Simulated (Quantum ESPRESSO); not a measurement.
# Carriers in SiC (6H polytype, cell built by hand), part 3 of 8

How do electrons and holes move in SiC (6H polytype, cell built by hand)? Find the band edges, their curvature and the transport coefficients against doping.

Quantum ESPRESSO 7.5; DFT PBEsol, scalar-relativistic, plane waves, GBRV ultrasoft pseudopotentials.

So far, gap on the ground-state mesh (eV): step 2 (a first look on a coarse mesh) 1.91; step 3 (relaxation) 2.01. The relaxed cell has a = 3.079, c = 15.105 Å (conventional setting).

## Step 4: Ground state

The self-consistent density of the unstrained cell, on which its band runs build.

scf.in

```
&control
   calculation = 'scf'
   prefix = 'x'
   outdir = './tmp'
   pseudo_dir = './pseudo'
   tprnfor = .true.
   tstress = .true.
/
&system
   ibrav = 0
   nat = 12
   ntyp = 2
   ecutwfc = 45.0
   ecutrho = 270.0
   occupations = 'fixed'
   nbnd = 26
/
&electrons
   conv_thr = 1.0d-12
   mixing_beta = 0.7
   electron_maxstep = 100
/
ATOMIC_SPECIES
 Si     28.0850  Si.upf
 C      12.0110  C.upf
CELL_PARAMETERS angstrom
     3.078603845    0.000000000    0.000000000
    -1.539301922    2.666149138    0.000000000
     0.000000000    0.000000000   15.105109465
ATOMIC_POSITIONS crystal
 Si     0.000000000   0.000000000  -0.000035801
 Si     0.333333333   0.666666667   0.166686323
 Si     0.666666667   0.333333333   0.333180140
 Si     0.000000000   0.000000000   0.499964199
 Si     0.666666667   0.333333333   0.666686323
 Si     0.333333333   0.666666667   0.833180140
 C      0.000000000   0.000000000   0.125313510
 C      0.333333333   0.666666667   0.291681486
 C      0.666666667   0.333333333   0.458174342
 C      0.000000000   0.000000000   0.625313510
 C      0.666666667   0.333333333   0.791681486
 C      0.333333333   0.666666667   0.958174342
K_POINTS automatic
 9 9 2 0 0 0
```

The run is started by

```sh
OMP_NUM_THREADS=1 mpirun -n 4 pw.x -nk 4 -in scf.in > scf.out
```

What it wrote:

```text
[banner, memory and clock lines left out]
Program PWSCF v.7.5

     Message from routine setup:
     using ibrav=0 with symmetry is DISCOURAGED, use correct ibrav instead

     G-vector sticks info

     bravais-lattice index     =            0
     lattice parameter (alat)  =       5.8177  a.u.
     unit-cell volume          =     836.6787 (a.u.)^3
     number of atoms/cell      =           12
     number of atomic types    =            2
     number of electrons       =        48.00
     number of Kohn-Sham states=           26
     kinetic-energy cutoff     =      45.0000  Ry
     charge density cutoff     =     270.0000  Ry
     scf convergence threshold =      1.0E-12
     mixing beta               =       0.7000
     number of iterations used =            8  plain     mixing
     Exchange-correlation= SLA  PW   PSX  PSC
                           (   1   4  10   8   0   0   0)

     celldm(1)=   5.817718  celldm(2)=   0.000000  celldm(3)=   0.000000
     celldm(4)=   0.000000  celldm(5)=   0.000000  celldm(6)=   0.000000

     crystal axes: (cart. coord. in units of alat)
               a(1) = (   1.000000   0.000000   0.000000 )
               a(2) = (  -0.500000   0.866025   0.000000 )
               a(3) = (   0.000000   0.000000   4.906480 )

     reciprocal axes: (cart. coord. in units 2 pi/alat)
               b(1) = (  1.000000  0.577350 -0.000000 )
               b(2) = (  0.000000  1.154701  0.000000 )
               b(3) = (  0.000000 -0.000000  0.203812 )

     PseudoPot. # 1 for Si read from file:
     ./pseudo/Si.upf
     Pseudo is Ultrasoft + core correction, Zval =  4.0
     Using radial grid of  899 points,  6 beta functions with:
                l(1) =   0
                l(2) =   0
                l(3) =   1
                l(4) =   1
                l(5) =   2
                l(6) =   2
     Q(r) pseudized with  8 coefficients,  rinner =    0.900   0.900   0.900
                                                       0.900   0.900

     PseudoPot. # 2 for C  read from file:
     ./pseudo/C.upf
     Pseudo is Ultrasoft + core correction, Zval =  4.0
     Using radial grid of  721 points,  4 beta functions with:
                l(1) =   0
                l(2) =   0
                l(3) =   1
                l(4) =   1
     Q(r) pseudized with  8 coefficients,  rinner =    1.100   1.100   1.100

     atomic species   valence    mass     pseudopotential
     Si                4.00    28.08500     Si( 1.00)
     C                 4.00    12.01100     C ( 1.00)

     12 Sym. Ops. (no inversion) found ( 6 have fractional translation)

   Cartesian axes

     site n.     atom                  positions (alat units)
         1        Si     tau(   1) = (   0.0000000   0.0000000  -0.0001757  )
         2        Si     tau(   2) = (  -0.0000000   0.5773503   0.8178432  )
         3        Si     tau(   3) = (   0.5000000   0.2886751   1.6347418  )
         4        Si     tau(   4) = (   0.0000000   0.0000000   2.4530645  )
         5        Si     tau(   5) = (   0.5000000   0.2886751   3.2710834  )
         6        Si     tau(   6) = (  -0.0000000   0.5773503   4.0879820  )
         7        C      tau(   7) = (   0.0000000   0.0000000   0.6148483  )
         8        C      tau(   8) = (  -0.0000000   0.5773503   1.4311295  )
         9        C      tau(   9) = (   0.5000000   0.2886751   2.2480234  )
        10        C      tau(  10) = (   0.0000000   0.0000000   3.0680885  )
        11        C      tau(  11) = (   0.5000000   0.2886751   3.8843697  )
        12        C      tau(  12) = (  -0.0000000   0.5773503   4.7012636  )

     number of k points=    24
                       cart. coord. in units 2pi/alat
        k(    1) = (   0.0000000   0.0000000   0.0000000), wk =   0.0123457
        k(    2) = (   0.0000000   0.0000000  -0.1019060), wk =   0.0123457
        k(    3) = (   0.0000000   0.1283001   0.0000000), wk =   0.0740741
        k(    4) = (   0.0000000   0.1283001  -0.1019060), wk =   0.0740741
        k(    5) = (   0.0000000   0.2566001   0.0000000), wk =   0.0740741
        k(    6) = (   0.0000000   0.2566001  -0.1019060), wk =   0.0740741
        k(    7) = (   0.0000000   0.3849002   0.0000000), wk =   0.0740741
        k(    8) = (   0.0000000   0.3849002  -0.1019060), wk =   0.0740741
        k(    9) = (   0.0000000   0.5132002   0.0000000), wk =   0.0740741
        k(   10) = (   0.0000000   0.5132002  -0.1019060), wk =   0.0740741
        k(   11) = (   0.1111111   0.1924501   0.0000000), wk =   0.0740741
        k(   12) = (   0.1111111   0.1924501  -0.1019060), wk =   0.0740741
        k(   13) = (   0.1111111   0.3207501   0.0000000), wk =   0.1481481
        k(   14) = (   0.1111111   0.3207501  -0.1019060), wk =   0.1481481
        k(   15) = (   0.1111111   0.4490502   0.0000000), wk =   0.1481481
        k(   16) = (   0.1111111   0.4490502  -0.1019060), wk =   0.1481481
        k(   17) = (   0.1111111   0.5773503   0.0000000), wk =   0.0740741
        k(   18) = (   0.1111111   0.5773503  -0.1019060), wk =   0.0740741
        k(   19) = (   0.2222222   0.3849002   0.0000000), wk =   0.0740741
        k(   20) = (   0.2222222   0.3849002  -0.1019060), wk =   0.0740741
        k(   21) = (   0.2222222   0.5132002   0.0000000), wk =   0.1481481
        k(   22) = (   0.2222222   0.5132002  -0.1019060), wk =   0.1481481
        k(   23) = (   0.3333333   0.5773503   0.0000000), wk =   0.0246914
        k(   24) = (   0.3333333   0.5773503  -0.1019060), wk =   0.0246914

     Dense  grid:    62741 G-vectors     FFT dimensions: (  32,  32, 150)

     Smooth grid:    34261 G-vectors     FFT dimensions: (  25,  25, 128)

     Initial potential from superposition of free atoms

     starting charge      47.9959, renormalised to      48.0000
     Starting wfcs are   48 randomized atomic wfcs

     per-process dynamical memory:    60.8 Mb

     Self-consistent Calculation

     iteration #  1     ecut=    45.00 Ry     beta= 0.70
     Davidson diagonalization with overlap
     ethr =  1.00E-02,  avg # of iterations =  2.4

     total energy              =    -125.54941867 Ry
     estimated scf accuracy    <       2.51782365 Ry

     iteration #  2     ecut=    45.00 Ry     beta= 0.70
     Davidson diagonalization with overlap
     ethr =  5.25E-03,  avg # of iterations =  2.0

     total energy              =    -126.35018681 Ry
     estimated scf accuracy    <       0.74854697 Ry

     iteration #  3     ecut=    45.00 Ry     beta= 0.70
     Davidson diagonalization with overlap
     ethr =  1.56E-03,  avg # of iterations =  2.0

     total energy              =    -126.43543403 Ry
[...]
estimated scf accuracy    <       0.00000110 Ry

     iteration # 10     ecut=    45.00 Ry     beta= 0.70
     Davidson diagonalization with overlap
     ethr =  2.28E-09,  avg # of iterations =  3.0

     total energy              =    -126.44439346 Ry
     estimated scf accuracy    <       0.00000002 Ry

     iteration # 11     ecut=    45.00 Ry     beta= 0.70
     Davidson diagonalization with overlap
     ethr =  4.41E-11,  avg # of iterations =  5.4

     total energy              =    -126.44439348 Ry
     estimated scf accuracy    <       0.00000002 Ry

     iteration # 12     ecut=    45.00 Ry     beta= 0.70
     Davidson diagonalization with overlap
     ethr =  4.22E-11,  avg # of iterations =  2.0

     total energy              =    -126.44439348 Ry
     estimated scf accuracy    <          1.6E-09 Ry

     iteration # 13     ecut=    45.00 Ry     beta= 0.70
     Davidson diagonalization with overlap
     ethr =  3.37E-12,  avg # of iterations =  2.4

     total energy              =    -126.44439349 Ry
     estimated scf accuracy    <          7.7E-12 Ry

     iteration # 14     ecut=    45.00 Ry     beta= 0.70
     Davidson diagonalization with overlap
     ethr =  1.00E-13,  avg # of iterations =  4.0

     total energy              =    -126.44439349 Ry
     estimated scf accuracy    <          6.6E-11 Ry

     iteration # 15     ecut=    45.00 Ry     beta= 0.70
     Davidson diagonalization with overlap
     ethr =  1.00E-13,  avg # of iterations =  2.0

     total energy              =    -126.44439349 Ry
     estimated scf accuracy    <          4.7E-12 Ry

     iteration # 16     ecut=    45.00 Ry     beta= 0.70
     Davidson diagonalization with overlap
     ethr =  1.00E-13,  avg # of iterations =  1.0

     End of self-consistent calculation

          k = 0.0000 0.0000 0.0000 (  4261 PWs)   bands (ev):

    -6.0197  -5.4955  -5.4600  -3.9541  -3.9257  -2.4108   0.8072   3.1841
     3.2217   7.0235   7.0496   8.3110   8.3110   8.4983   8.4983   8.6082
     8.6082   9.0786   9.0786   9.1596   9.1596   9.4281   9.4641   9.4641
    14.5913  14.7594

          k = 0.0000 0.0000-0.1019 (  4284 PWs)   bands (ev):

    -5.8834  -5.8834  -4.8173  -4.8173  -2.9682  -2.9682   1.5850   1.5850
     5.1007   5.1007   8.3703   8.3703   8.3703   8.3703   8.6940   8.6940
     8.8221   8.8221   8.8221   8.8221   9.3675   9.3675   9.3675   9.3675
    14.6574  14.6574

          k = 0.0000 0.1283 0.0000 (  4257 PWs)   bands (ev):

    -5.8045  -5.2834  -5.2472  -3.7525  -3.7238  -2.2300   1.0049   3.3221
     3.3604   6.8805   6.9354   7.1790   7.5254   7.6135   7.9127   8.1831
     8.2537   8.3322   8.4033   8.7235   8.9073   8.9611   9.2912   9.3714
    14.7698  15.0590

          k = 0.0000 0.1283-0.1019 (  4262 PWs)   bands (ev):

    -5.6689  -5.6689  -4.6088  -4.6088  -2.7773  -2.7773   1.7641   1.7641
     5.1617   5.1617   7.2628   7.2628   7.8541   7.8541   7.9908   7.9908
     8.3563   8.3563   8.5562   8.5562   8.9192   8.9192   9.2476   9.2476
    14.8669  14.8670

          k = 0.0000 0.2566 0.0000 (  4261 PWs)   bands (ev):

    -5.1687  -4.6588  -4.6198  -3.1657  -3.1357  -1.7201   1.5610   3.5521
     3.5856   5.0919   5.2762   5.4232   6.1580   6.2519   6.8625   7.1908
     7.5379   7.5804   7.5963   7.8501   8.4394   8.4713   8.8850   9.0351
    13.3674  13.6676

          k = 0.0000 0.2566-0.1019 (  4254 PWs)   bands (ev):

    -5.0354  -5.0354  -3.9970  -3.9970  -2.2304  -2.2304   2.2351   2.2351
[...]
13.4903  13.4903

          k = 0.0000 0.3849 0.0000 (  4273 PWs)   bands (ev):

[...]
12.1821  12.2678

          k = 0.0000 0.3849-0.1019 (  4270 PWs)   bands (ev):

[...]
12.2471  12.2471

          k = 0.0000 0.5132 0.0000 (  4278 PWs)   bands (ev):

[...]
11.4705  11.6457

          k = 0.0000 0.5132-0.1019 (  4266 PWs)   bands (ev):

[...]
11.5249  11.5249

          k = 0.1111 0.1925 0.0000 (  4248 PWs)   bands (ev):

[...]
14.6667  14.7918

          k = 0.1111 0.1925-0.1019 (  4240 PWs)   bands (ev):

[...]
14.7138  14.7138

          k = 0.1111 0.3208 0.0000 (  4257 PWs)   bands (ev):

[...]
13.4423  13.5687

          k = 0.1111 0.3208-0.1019 (  4256 PWs)   bands (ev):

[...]
13.5293  13.5293

          k = 0.1111 0.4491 0.0000 (  4271 PWs)   bands (ev):

[...]
12.2941  12.7077

          k = 0.1111 0.4491-0.1019 (  4278 PWs)   bands (ev):

[...]
12.5042  12.5042

          k = 0.1111 0.5774 0.0000 (  4270 PWs)   bands (ev):

[...]
11.9074  12.4030

          k = 0.1111 0.5774-0.1019 (  4278 PWs)   bands (ev):

[...]
12.1221  12.1221

          k = 0.2222 0.3849 0.0000 (  4274 PWs)   bands (ev):

[...]
13.3207  13.8558

          k = 0.2222 0.3849-0.1019 (  4256 PWs)   bands (ev):

[...]
13.4220  13.4220

          k = 0.2222 0.5132 0.0000 (  4266 PWs)   bands (ev):

[...]
12.5336  13.2271

          k = 0.2222 0.5132-0.1019 (  4262 PWs)   bands (ev):

[...]
2.2016   2.2016   2.8234   2.8234   4.1518   4.1518   4.6111   4.6111
     5.3925   5.3925   5.9541   5.9541   6.9646   6.9646   7.5844   7.5844
    12.9587  12.9587

          k = 0.3333 0.5774 0.0000 (  4290 PWs)   bands (ev):

    -1.4329  -1.4329  -1.3083  -1.2896  -1.2528  -1.2528   1.9292   1.9292
     1.9848   2.3291   2.6605   2.6605   3.3839   3.3839   3.7248   4.6563
     4.8541   4.8541   6.0649   6.0649   6.2685   7.2309   7.3770   7.3770
    12.8308  12.8308

          k = 0.3333 0.5774-0.1019 (  4272 PWs)   bands (ev):

    -1.4326  -1.4326  -1.2990  -1.2990  -1.2533  -1.2533   1.9673   1.9673
     2.1322   2.1322   2.5245   2.5245   3.6194   3.6194   4.1557   4.1557
     4.5685   4.5685   6.3854   6.3854   6.7985   6.7985   7.1814   7.1814
    13.0177  13.0178

     highest occupied, lowest unoccupied level (ev):     9.4641   11.4705

!    total energy              =    -126.44439349 Ry
     estimated scf accuracy    <          5.8E-13 Ry

     The total energy is the sum of the following terms:
     one-electron contribution =      33.62000423 Ry
     hartree contribution      =      13.82258641 Ry
     xc contribution           =     -48.30365418 Ry
     ewald contribution        =    -125.58332996 Ry

     convergence has been achieved in  16 iterations

     Forces acting on atoms (cartesian axes, Ry/au):

     atom    1 type  1   force =     0.00000000   -0.00000000    0.00000201
     atom    2 type  1   force =     0.00000000   -0.00000000    0.00000536
     atom    3 type  1   force =     0.00000000    0.00000000   -0.00000395
     atom    4 type  1   force =     0.00000000    0.00000000    0.00000201
     atom    5 type  1   force =    -0.00000000   -0.00000000    0.00000536
     atom    6 type  1   force =     0.00000000    0.00000000   -0.00000395
     atom    7 type  2   force =     0.00000000    0.00000000    0.00000215
     atom    8 type  2   force =     0.00000000    0.00000000   -0.00000219
     atom    9 type  2   force =     0.00000000   -0.00000000   -0.00000337
     atom   10 type  2   force =     0.00000000    0.00000000    0.00000215
     atom   11 type  2   force =    -0.00000000   -0.00000000   -0.00000219
     atom   12 type  2   force =    -0.00000000   -0.00000000   -0.00000337

     Total force =     0.000012     Total SCF correction =     0.000001

     Computing stress (Cartesian axis) and pressure

          total   stress  (Ry/bohr**3)                   (kbar)     P=       -0.00
  -0.00000003   0.00000000   0.00000000           -0.00        0.00        0.00
   0.00000000  -0.00000003  -0.00000000            0.00       -0.00       -0.00
   0.00000000   0.00000000   0.00000000            0.00        0.00        0.00

     XML data file, charge density, pseudopotentials, collected wavefunctions
```

It took 29 s on 4 MPI ranks of Arm Neoverse V1, shared host; peak memory 0.15 GiB.

At this level the gap is 2.01 eV on the k-mesh of the self-consistent run, which can miss the band edges.

(Part 3 of 8 ends here.)

[Launcher and loader lines and one remark on files are left out of these logs.]

[Logs are printed without paths, hosts, clocks, repeated set-up lines and the standing remarks that a program may print on its own settings, such as how far it seeks lower states.]

[Hosts, paths, dates, database ids (printed as entryN), source tags and the programs' standing remarks are cut or masked in the printed files.]
